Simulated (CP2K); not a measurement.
The N K edge of imidazole was computed by TDDFT (CP2K XAS_TDP, aug-cc-pVDZ, TDA) at these levels: PBE, PBEh(45%) and PBEh(45%) + GW2X. The first three lines of N3 (bonded to 2 C and H) with a strength over 0.0015, energy in eV and strength:

| run | first | second | third |
| --- | --- | --- | --- |
| 1 | 403.17 (0.035) | 404.10 (0.015) | 406.80 (0.005) |
| 2 | 398.25 (0.035) | 399.19 (0.016) | 401.88 (0.005) |
| 3 | 382.04 (0.004) | 382.36 (0.021) | 384.88 (0.002) |

Which run is which?

Run 1: PBEh(45%) + GW2X (45 % exact exchange). Run 2: PBEh(45%) (45 % exact exchange). Run 3: PBE (0 % exact exchange). Self-interaction lifts the core level, so the uncorrected lines rise with the share of exact exchange. The GW2X run keeps the spacings of its parent: 0.93 eV between the first two lines in run 1, 0.94 eV in run 2. Its shift is +4.92 eV, since the Kohn–Sham level at this share of exchange lies that far above the quasiparticle level.

Run times and hardware (CP2K, core-level spectrum, C3H4N2, 9 atoms, basis aug-cc-pVDZ), all on 2 threads of Arm Neoverse V1, shared host:

| level | runs | wall time |
| --- | --- | --- |
| PBEh(45%), all-electron | 2 | 22 to 68 s each |
| PBE, all-electron | 1 | 57 s |

[Hosts, paths, dates, database ids (printed as entryN), source tags and the programs' standing remarks are cut or masked in the printed files.]
